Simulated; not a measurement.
**Stack of 1T-HfS2 under 1T-MnBrI, unshifted in a perpendicular field**

Aim: how the stack of 1T-HfS2 under 1T-MnBrI, unshifted screens a field along its normal, and what the field does to its bands. A positive field points along +c.

Main program and level: unnamed code; plane-wave DFT, PBE-D3(BJ), built-in PAW.

### 1. Starting point

The cell holds 6 atoms: 2 S, 1 Hf, 1 I, 1 Mn and 1 Br. Cell: a = 3.653 Å, b = 3.653 Å, c = 49.992 Å, α = 90.0°, β = 90.0°, γ = 120.0°. Regions: layer 1: 1T-HfS2, 3 atoms (2 S and 1 Hf); layer 2: 1T-MnBrI, 3 atoms (1 I, 1 Mn and 1 Br). Vacuum lies along c.

### 2. Relaxation

The starting cell is a guess, so the in-plane lattice and the atoms are relaxed first, with the slab cut off from its images along the normal.

Contents of input.yaml:

```yaml
crystal:
  lattice:
    - [3.6532015, 0.0, 0.0]
    - [-1.82660075, 3.1637653041, 0.0]
    - [0.0, 0.0, 49.9916612232]
  atoms:
    - { symbol: S, position: [0.6666666667, 0.3333333333, 0.4050675554] }
    - { symbol: Hf, position: [0.0, 0.0, 0.4371945053] }
    - { symbol: S, position: [0.3333333333, 0.6666666667, 0.4693214551] }
    - { symbol: I, position: [0.6666666667, 0.3333333333, 0.5323319638] }
    - { symbol: Mn, position: [0.0, 0.0, 0.5668328957], spin: 4.0 }
    - { symbol: Br, position: [0.3333333333, 0.6666666667, 0.5949324446] }
  periodic: [true, true, false]
magnetization:
  spin_polarized: true
kpoints:
  mp_grid: { grid: [12, 12, 1] }
hamiltonian:
  xc: pbe
  dispersion: d3bj
scf:
  occupations: { method: fermi_dirac, width: 0.05 }
  convergence: { dr2_threshold: 1.0e-09 }
relax:
  f_tol: 0.004
  max_steps: 90
  cell: {}
output:
  write_potential: true
  write_density: true
  volumetric_format: npy
```

Launch:

```console
$ dft run input.yaml --threads 4 --pin off --max-ram 12288MiB --backend cpu --events-out ev --progress --plain --runs-dir out
```

Numbers of over 12 decimals in the logs are rounded to 6 here.

Output:

```text
Warning: relax.cell: scf.convergence.dr2_threshold = 1e-9 eV is looser than the 1.57925965837e-10 eV advised for a relaxation that steers and ends on the stress (1e-10 eV for each atom of the cell: 6, times the square of relax.cell.stress_2d_tol = 0.05 N/m over 19.5 Å (the atoms' height at the walk's start and 5 Å past either face), 2.565e-2 GPa, over a crystal's default 0.05). What an SCF threshold leaves in a stress goes as its square root, and in the free energy as the threshold itself, and one threshold admits the most on a small cell: [figures from the program's tests cut] Set scf.convergence.dr2_threshold to 1.57925965837e-10 eV or tighter. [rest of the remark cut]
Engine: dft, x86_64-unknown-linux-gnu
Pseudopotentials: kind: paw
Pseudopotential: S, paw, valence charge 6, recommended cutoff 420 eV (normal), S.paw
Pseudopotential: Hf, paw, valence charge 26, recommended cutoff 420 eV (normal), Hf.paw
Pseudopotential: I, paw, valence charge 17, recommended cutoff 420 eV (normal), I.paw
Pseudopotential: Mn, paw, valence charge 15, recommended cutoff 420 eV (normal), Mn.paw
Pseudopotential: Br, paw, valence charge 7, recommended cutoff 420 eV (normal), Br.paw
Functional definition: PBE
  parameter kappa = 0.804
  parameter beta = 0.066725
  exchange = pbe_x(kappa = kappa, mu = beta*pi^2/3)
  correlation = pbe_c(beta = beta)
Crystal: 6 atoms, lattice volume = 577.797 Å³
Basis set: ecut = 420 eV, 11135 PW (Γ), exchange–correlation on 50×50×720 points (8 copies of the dense FFT grid, shifted against one another)
Bands: 49, of which v1, the nominal top of the filled ones, is band 39 counted from 1 (38 counted from 0)
Symmetry: 6 space group operations
Space group: P3m1 (ITA 156), of the structure as read, at distance tolerance 8.3e-5 Å
Magnetic group: BNS 156.49 (UNI 1279), of the structure as read, at distance tolerance 8.3e-5 Å
k-points: 19 of 144 (time reversal used)
Non-local potential: S, projectors of the file, l = 0: 2, l = 1: 2, l = 2: 2
Non-local potential: Hf, projectors of the file, l = 0: 3, l = 1: 2, l = 2: 2, l = 3: 3
Non-local potential: I, projectors of the file, l = 0: 2, l = 1: 2, l = 2: 2, l = 3: 2
Non-local potential: Mn, projectors of the file, l = 0: 3, l = 1: 2, l = 2: 3, l = 3: 1
Non-local potential: Br, projectors of the file, l = 0: 2, l = 1: 2, l = 2: 2
PAW form: soft (Blöchl's): semilocal exchange-correlation on the pseudo side does not see the compensation charge
PAW one-centre angular grid: S, 110 points (default); XC on 64 Gauss nodes
PAW one-centre angular grid: Hf, 590 points (default); XC on 64 Gauss nodes
PAW one-centre angular grid: I, 590 points (default); XC on 64 Gauss nodes
PAW one-centre angular grid: Mn, 590 points (default); XC on 64 Gauss nodes
PAW one-centre angular grid: Br, 110 points (default); XC on 64 Gauss nodes
Starting moments: Σ|m| = 4 μB on 1 of 6 sites
Initial wavefunctions: pseudopotential atomic-orbital guess
Functional: x = pbe(κ = 0.804, μ = 0.219515), c = pbe(β = 0.066725)
SCF iter   1: F=—  HF=-31727.937633 eV  |F-HF|=—  |Δ(HF+E_count)|=         —  Δρ=1.49e-2 (↑1.49e-2 ↓1.14e-2)  dr2=5.77e0  dr2_m=4.19e-1  M=4.650 μB ∫|m|=4.652 μB  β_m=0.30  ethr=3.10e-3  ⟨swp⟩=17.6  Hψ=12598  notcnv=0  defer=17
Mixer restart at iter 1: flushing history
preconditioner: auto → LDOS  [metal: Δε(μ)=0.011 eV  Ē_g=10.583 eV  σ=0.050 eV  W_gap=0.05  n_scr=30 (ndim 8)  ℏωp=11.0 eV  f_vac=0.737  D(μ)=3.35/eV (n_scr^D=16)]
spin=Collinear: LDOS preconditioning applied to the charge; magnetization (m = ρ↑ − ρ↓) channel mixes plain (no charge-response kernel on spin).
SCF iter   2: F=—  HF=-31727.508670 eV  |F-HF|=—  |Δ(HF+E_count)|=   4.29e-1  Δρ=1.01e-2 (↑1.01e-2 ↓8.30e-3)  dr2=2.12e0  dr2_m=2.39e-1  M=4.773 μB ∫|m|=4.774 μB  β_m=0.53  ethr=3.10e-3  ⟨swp⟩=2.9  Hψ=3045  notcnv=0  defer=115
SCF iter   3: F=—  HF=-31727.630441 eV  |F-HF|=—  |Δ(HF+E_count)|=   1.22e-1  Δρ=3.13e-3 (↑2.15e-3 ↓3.13e-3)  dr2=8.75e-2  dr2_m=1.17e-2  M=4.933 μB ∫|m|=4.939 μB  β_m=0.65  ethr=2.75e-3  ⟨swp⟩=4.3  Hψ=3870  notcnv=0  defer=115
SCF iter   4: F=—  HF=-31727.661471 eV  |F-HF|=—  |Δ(HF+E_count)|=         —  Δρ=1.16e-3 (↑1.16e-3 ↓7.61e-4)  dr2=3.69e-2  dr2_m=1.79e-3  M=4.956 μB ∫|m|=4.958 μB  β_m=0.65  ethr=1.14e-4  ⟨swp⟩=3.9  Hψ=4782  notcnv=0  defer=128
SCF iter   5: F=—  HF=-31727.659755 eV  |F-HF|=—  |Δ(HF+E_count)|=   1.72e-3  Δρ=2.61e-4 (↑2.61e-4 ↓2.38e-4)  dr2=9.55e-3  dr2_m=8.41e-5  M=4.956 μB ∫|m|=4.957 μB  β_m=0.63  ethr=4.79e-5  ⟨swp⟩=2.8  Hψ=3155  notcnv=0  defer=128
SCF iter   6: F=—  HF=-31727.659777 eV  |F-HF|=—  |Δ(HF+E_count)|=   2.21e-5  Δρ=1.26e-4 (↑1.26e-4 ↓1.24e-4)  dr2=9.66e-4  dr2_m=9.32e-6  M=4.953 μB ∫|m|=4.954 μB  β_m=0.57  ethr=1.24e-5  ⟨swp⟩=2.8  Hψ=2964  notcnv=0  defer=128
SCF iter   7: F=—  HF=-31727.659748 eV  |F-HF|=—  |Δ(HF+E_count)|=   2.92e-5  Δρ=5.55e-5 (↑5.55e-5 ↓4.72e-5)  dr2=2.60e-4  dr2_m=5.76e-6  M=4.952 μB ∫|m|=4.953 μB  β_m=0.53  ethr=1.25e-6  ⟨swp⟩=3.1  Hψ=3524  notcnv=0  defer=128
SCF iter   8: F=—  HF=-31727.659746 eV  |F-HF|=—  |Δ(HF+E_count)|=   1.46e-6  Δρ=2.12e-5 (↑2.12e-5 ↓1.61e-5)  dr2=2.78e-5  dr2_m=9.87e-7  M=4.951 μB ∫|m|=4.953 μB  β_m=0.59  ethr=3.37e-7  ⟨swp⟩=2.1  Hψ=2660  notcnv=0  defer=128
SCF iter   9: F=—  HF=-31727.659747 eV  |F-HF|=—  |Δ(HF+E_count)|=   4.75e-7  Δρ=9.38e-6 (↑9.38e-6 ↓8.55e-6)  dr2=8.92e-7  dr2_m=2.29e-7  M=4.950 μB ∫|m|=4.952 μB  β_m=0.68  ethr=3.61e-8  ⟨swp⟩=2.6  Hψ=3201  notcnv=0  defer=128
SCF iter  10: F=—  HF=-31727.659749 eV  |F-HF|=—  |Δ(HF+E_count)|=   2.53e-6  Δρ=3.54e-6 (↑3.54e-6 ↓2.28e-6)  dr2=2.42e-7  dr2_m=1.83e-8  M=4.950 μB ∫|m|=4.952 μB  β_m=0.63  ethr=1.16e-9  ⟨swp⟩=3.2  Hψ=4029  notcnv=0  defer=128
SCF iter  11: F=—  HF=-31727.659750 eV  |F-HF|=—  |Δ(HF+E_count)|=   1.89e-7  Δρ=1.20e-6 (↑1.20e-6 ↓1.04e-6)  dr2=3.45e-8  dr2_m=3.49e-9  M=4.950 μB ∫|m|=4.952 μB  β_m=0.61  ethr=3.14e-10  ⟨swp⟩=2.9  Hψ=3797  notcnv=0  defer=128
SCF iter  12: F=—  HF=-31727.659749 eV  |F-HF|=—  |Δ(HF+E_count)|=   1.20e-8  Δρ=4.21e-7 (↑4.21e-7 ↓3.68e-7)  dr2=5.75e-9  dr2_m=5.60e-10  M=4.950 μB ∫|m|=4.952 μB  β_m=0.61  ethr=4.48e-11  ⟨swp⟩=3.1  Hψ=3722  notcnv=0  defer=128
SCF iter  13: F=-31727.659750 eV  HF=-31727.659749 eV  |F-HF|=2.07e-9  |Δ(HF+E_count)|=   3.69e-9  Δρ=1.71e-7 (↑1.60e-7 ↓1.71e-7)  dr2=7.34e-10  dr2_m=1.17e-10  M=4.950 μB ∫|m|=4.952 μB  ethr=1.30e-12  ⟨swp⟩=9.8  Hψ=15008  notcnv=0
[...]
iter 1 solved again at ethr=1.42e-6 eV; its pass at ethr=3.10e-3 eV (dr2=1.09e-3 eV) is discarded
SCF iter   1: F=—  HF=-31728.343161 eV  |F-HF|=—  |Δ(HF+E_count)|=         —  Δρ=1.10e-4 (↑1.09e-4 ↓1.10e-4)  dr2=8.05e-6  dr2_m=2.41e-7  M=4.986 μB ∫|m|=4.987 μB  β_m=0.65  ethr=1.42e-6  ⟨swp⟩=5.3  Hψ=20644  notcnv=0
preconditioner: auto → LDOS  [metal: Δε(μ)=0.089 eV  Ē_g=10.770 eV  σ=0.050 eV  W_gap=0.37  n_scr=26 (ndim 8)  ℏωp=10.8 eV  f_vac=0.744  D(μ)=0.46/eV (n_scr^D=4)]
spin=Collinear: LDOS preconditioning applied to the charge; magnetization (m = ρ↑ − ρ↓) channel mixes plain (no charge-response kernel on spin).
SCF iter   2: F=—  HF=-31728.350828 eV  |F-HF|=—  |Δ(HF+E_count)|=   7.67e-3  Δρ=3.92e-5 (↑3.92e-5 ↓3.89e-5)  dr2=3.29e-6  dr2_m=8.83e-8  M=4.986 μB ∫|m|=4.987 μB  β_m=0.47  ethr=1.05e-8  ⟨swp⟩=3.9  Hψ=4874  notcnv=0
SCF iter   3: F=—  HF=-31728.351620 eV  |F-HF|=—  |Δ(HF+E_count)|=   7.91e-4  Δρ=2.59e-5 (↑2.58e-5 ↓2.59e-5)  dr2=9.08e-7  dr2_m=2.36e-8  M=4.986 μB ∫|m|=4.987 μB  β_m=0.50  ethr=4.28e-9  ⟨swp⟩=2.9  Hψ=3600  notcnv=0
SCF iter   4: F=—  HF=-31728.352226 eV  |F-HF|=—  |Δ(HF+E_count)|=   6.06e-4  Δρ=1.17e-5 (↑1.17e-5 ↓1.17e-5)  dr2=1.75e-7  dr2_m=1.03e-8  M=4.986 μB ∫|m|=4.987 μB  β_m=0.49  ethr=1.18e-9  ⟨swp⟩=3.2  Hψ=3589  notcnv=0
SCF iter   5: F=—  HF=-31728.352457 eV  |F-HF|=—  |Δ(HF+E_count)|=   2.31e-4  Δρ=2.69e-6 (↑2.69e-6 ↓2.62e-6)  dr2=3.05e-8  dr2_m=2.06e-9  M=4.986 μB ∫|m|=4.987 μB  β_m=0.49  ethr=2.27e-10  ⟨swp⟩=3.9  Hψ=4471  notcnv=0
SCF iter   6: F=—  HF=-31728.352493 eV  |F-HF|=—  |Δ(HF+E_count)|=   3.62e-5  Δρ=6.28e-7 (↑6.28e-7 ↓6.00e-7)  dr2=4.36e-9  dr2_m=6.74e-10  M=4.986 μB ∫|m|=4.987 μB  β_m=0.63  ethr=3.96e-11  ⟨swp⟩=3.9  Hψ=4319  notcnv=0  defer=4
SCF iter   7: F=—  HF=-31728.352496 eV  |F-HF|=—  |Δ(HF+E_count)|=   2.34e-6  Δρ=2.70e-7 (↑2.70e-7 ↓1.68e-7)  dr2=1.14e-9  dr2_m=1.83e-10  M=4.986 μB ∫|m|=4.987 μB  β_m=0.60  ethr=5.66e-12  ⟨swp⟩=3.3  Hψ=3706  notcnv=0  defer=6
iter 8 met the thresholds in force, and the SCF goes on: an eigenvalue changes by 0.86 meV, over its tolerance of 0.05 meV (output.eigenvalues, Limitations)
SCF iter   8: F=-31728.352496 eV  HF=-31728.352496 eV  |F-HF|=8.07e-8  |Δ(HF+E_count)|=   1.13e-8  Δρ=1.49e-7 (↑9.41e-8 ↓1.49e-7)  dr2=3.08e-10  dr2_m=5.68e-11  M=4.986 μB ∫|m|=4.987 μB  β_m=0.59  ethr=1.30e-12  ⟨swp⟩=16.8  Hψ=15164  notcnv=0
iter 9 met the thresholds in force, and the SCF goes on: an eigenvalue changes by 0.34 meV, over its tolerance of 0.05 meV (output.eigenvalues, Limitations)
SCF iter   9: F=-31728.352496 eV  HF=-31728.352496 eV  |F-HF|=4.15e-8  |Δ(HF+E_count)|=   3.98e-8  Δρ=5.63e-8 (↑5.63e-8 ↓5.57e-8)  dr2=4.49e-11  dr2_m=1.24e-11  M=4.986 μB ∫|m|=4.987 μB  β_m=1.00  ethr=1.00e-12  ⟨swp⟩=8.1  Hψ=11289  notcnv=0
Mixer restart at iter 9: flushing history
SCF iter  10: F=-31728.352496 eV  HF=-31728.352496 eV  |F-HF|=7.28e-12  |Δ(HF+E_count)|=   4.22e-8  Δρ=7.22e-8 (↑4.68e-8 ↓7.22e-8)  dr2=8.21e-10  dr2_m=2.31e-12  M=4.986 μB ∫|m|=4.987 μB  ethr=1.00e-12  ⟨swp⟩=9.5  Hψ=11666  notcnv=0
SCF 7 converged in 10 iterations: F = -31728.352496 eV  dr2 = 8.21e-10
relax step   7: F+E_penalty+E_count = -31728.35249563 eV  Δ(F+E_penalty+E_count) = -1.103e-3 eV  max|allowed force component| = 3.240e-3 eV/Å  Δτ_max = 0.0000 Å  P = -0.007 N/m  Ω = 604.880 Å³  fix = [c, alpha, beta]  reactions: c -0.000 N/m  stress off target by 7.45e-3 N/m on what of the cell is left free  SCF on the basis re-selected at this cell (its energy is not comparable with the rows above)  (10 SCF iters)
basis re-selected at this cell: Δ(F+E_penalty+E_count) = -1.103e-3 eV, ΔP = -0.001 N/m vs the last step (what re-selecting the basis moved, of the pressure what is left beyond the Pulay correction that the steps carried, after the strain that the cell walked since its last selection, with what the two solves' SCF thresholds leave and, on support functions, any second-order correction that the steps lacked; it is no m [...]
WARN: The output density's exchange-correlation potential varies sharply where the density is thin. Do not read a vacuum level from v_tot or v_xc, or from such a field of the output density. On a cell that repeats whose density bears no net charge and no dipole along the vacuum's axis use v_es (v_loc + v_h of the components); under efield.dipole_correction with no amplitude use v_es + v_field, which holds any externa [...]
SCF converged after 10 iterations
an eigenvalue changed by more than its tolerance at an iteration that met the thresholds in force, so the SCF went on 2 times, its first undamped step at iteration 9: the last check found none over its tolerance
Magnetization: 4.9855 μB (40.9928 up, 36.0072 down)
Absolute magnetization: 4.9865 μB (∫|ρ↑−ρ↓|, with the PAW one-centre terms)
Spin contamination: 0.0193 ħ² per cell (⟨S²⟩ above its minimum at these occupations)
Per-site moments (μB) at R_I (Å): [(0.00105791, 1.060604), (0.00331299, 1.060604), (0.00180125, 1.061681), (0.129491, 1.161254), (4.314335, 1.095328), (0.114662, 1.095328)]
Free energy (F): -31728.352496 eV
Harris-Foulkes:  -31728.352496 eV  (|F-HF|=7.28e-12)
Internal energy: -31728.348368 eV  (E = F + TS)
E sigma→0 (E₀):  -31728.350432 eV
Entropy (-TS):   -0.004128 eV (-0.688 meV/atom)
Fermi energy:    -5.041125 eV
--- Per-component energies (eV) ---
  E_band       = -2001.183095
  E_kinetic    = 1255.034577
  E_local      = -405173.581557  (includes V_loc(G=0)·N_el)
  E_nonlocal   = -953.776415
  E_hartree    = 201503.703296
  E_xc         = -996.800926
  E_vxc        = -813.721831  (∫ρ·V_xc dr)
  E_paw        = -16497.801797  (= ΣΔE_a)
  E_vpaw       = 677.449818  (= ΣTr[D̂ρ^β])
  E_aug_tail   = -0.000004  (compensation charges beyond the density's cutoff)
  E_ewald      = 189136.594004
  E_disp       = -1.719546  (pairwise vdW)
  E_smearing   = -0.004128  (= −TS)
  E_closure    = -0.000000  (closes the sum)
  Σ components = -31728.352496   (vs F -31728.352496, Δ=0.00e0)
--- Forces (eV/Å), atoms counted from 1 ---
  atom   1  S      0.00000000     0.00000000     0.00159779
  atom   2  Hf     0.00000000     0.00000000    -0.00017149
  atom   3  S      0.00000000    -0.00000000     0.00162315
  atom   4  I      0.00000000    -0.00000000    -0.00323945
  atom   5  Mn     0.00000000    -0.00000000     0.00002879
  atom   6  Br     0.00000000     0.00000000     0.00016449
  max |Σ_I F_I| component: 3.27e-6 eV/Å
--- 2D stress c σ (N/m, compression-positive) ---
       -0.007452       0.000000       0.000000
        0.000000      -0.007452      -0.000000
        0.000000      -0.000000      -0.000000
  P = ½ c Tr σ = -0.0075 N/m
--- Band table (eV; the first three rows and the last of 38) ---
  k-point 0 ↑: bands = [... 35 lower, -6.6472, -6.6472, -6.5516, -6.5516, -5.0483, -5.0483, -4.4177, -4.4177, ... 6 higher]
  k-point 1 ↑: bands = [... 35 lower, -6.8468, -6.7427, -6.7202, -6.6562, -5.3961, -5.1177, -4.3746, -4.1894, ... 6 higher]
  k-point 2 ↑: bands = [... 35 lower, -7.0942, -7.0335, -6.7447, -6.7056, -5.9632, -5.2733, -4.4646, -3.7059, ... 6 higher]
  k-point 18 ↓: bands = [... 35 lower, -7.8518, -3.8608, -3.6314, -3.6179, -3.5771, -3.1651, -2.8805, -2.8095, ... 6 higher]
  the weakly bound empty levels are not read free of the cell's end (no_gap_told)
--- Relaxed structure (6 steps of the walk, 6 accepted, 1 SCFs on fresh bases) ---
  F+E_penalty+E_count = -31728.35249563 eV   max|allowed force component| = 3.240e-3 eV/Å   (the final SCF, on the basis selected at the relaxed cell)
  cell:  # Å, volume = 604.8803 Å³
    - [3.737839, 3.1322208739179954e-18, 0]
    - [-1.868920, 3.237064, 0]
    - [0, 0, 49.9916612232]
  atoms:
    - { symbol: S, position: [0.666667, 0.333333, 0.409840] }
    - { symbol: Hf, position: [9.199278016469798e-19, 0, 0.437800] }
    - { symbol: S, position: [0.333333, 0.666667, 0.465856] }
    - { symbol: I, position: [0.666667, 0.333333, 0.529638] }
    - { symbol: Mn, position: [-1.5703556685306689e-18, 0, 0.565799] }
    - { symbol: Br, position: [0.333333, 0.666667, 0.596748] }
```

The job ended after 2.5 min (4 threads of Intel Xeon 6975P-C (Granite Rapids), shared host; peak memory 1.7 GiB; 9.5 min of CPU time).

The steps of the relaxation:

| step | energy less that of the first step (eV) | largest force component (eV/Å) | volume (Å³) |
| --- | --- | --- | --- |
| 1 | 0.0000 | 1.8167 | 577.80 |
| 2 | -0.6445 | 0.3469 | 583.61 |
| 3 | -0.6842 | 0.1692 | 597.73 |
| 4 | -0.6846 | 0.1089 | 608.37 |
| 5 | -0.6916 | 0.0070 | 605.02 |
| 6 | -0.6916 | 0.0034 | 604.88 |
| 7* | -0.6927 | 0.0032 | 604.88 |

Relaxation steps marked * repeat the geometry before them on a plane-wave basis chosen anew for their cell, so energy and pressure can jump there.

The run keeps the 6 symmetry operations that it works with, so distortions that break them were not tested.

| cell as run | before | after | change |
| --- | --- | --- | --- |
| a (Å) | 3.653 | 3.738 | +2.3 % |
| b (Å) | 3.653 | 3.738 | +2.3 % |

The atoms that moved most (Å, along periodic axes as changes of fractional coordinates times the final cell, across vacuum about the mean position):

| atom | dx | dy | dz | length |
| --- | --- | --- | --- | --- |
| S1 | 0.000 | 0.000 | 0.239 | 0.239 |
| S3 | 0.000 | 0.000 | -0.173 | 0.173 |
| I4 | 0.000 | 0.000 | -0.135 | 0.135 |
| Br6 | 0.000 | 0.000 | 0.091 | 0.091 |
| Mn5 | 0.000 | 0.000 | -0.052 | 0.052 |
| Hf2 | 0.000 | 0.000 | 0.030 | 0.030 |

Final coordinates:

```xyz
6
Lattice="3.7378 0.0000 0.0000 -1.8689 3.2371 0.0000 0.0000 0.0000 49.9917" Properties=species:S:1:pos:R:3
S     1.8689    1.0790   20.4886
Hf    0.0000    0.0000   21.8863
S     0.0000    2.1580   23.2889
I     1.8689    1.0790   26.4775
Mn    0.0000    0.0000   28.2852
Br    0.0000    2.1580   29.8324
```

This step gave:

```
energy at zero smearing : -31728.3504 eV
total moment            : 4.986 μB
site moments            : 0.001058, 0.003313, 0.001801, 0.1295, 4.314, 0.1147 μB
```

Site moment by atom:

| atom | site moment (μB) |
| --- | --- |
| S1 | 0.00 |
| Hf2 | 0.00 |
| S3 | 0.00 |
| I4 | 0.13 |
| Mn5 | 4.31 |
| Br6 | 0.11 |

The lattice constant a goes from 3.653 to 3.738 Å.

(Continued in part 2 of 4.)

[Logs are printed without paths, hosts, clocks, repeated set-up lines and the standing remarks that a program may print on its own settings, such as how far it seeks lower states.]

[Hosts, paths, dates, database ids (printed as entryN), source tags and the programs' standing remarks are cut or masked in the printed files.]

[Maps of the electrostatic potential energy from the program leave out the sawtooth potential of an applied field or a dipole correction, so their vacuum need not be flat; planar profiles and work functions include it.]
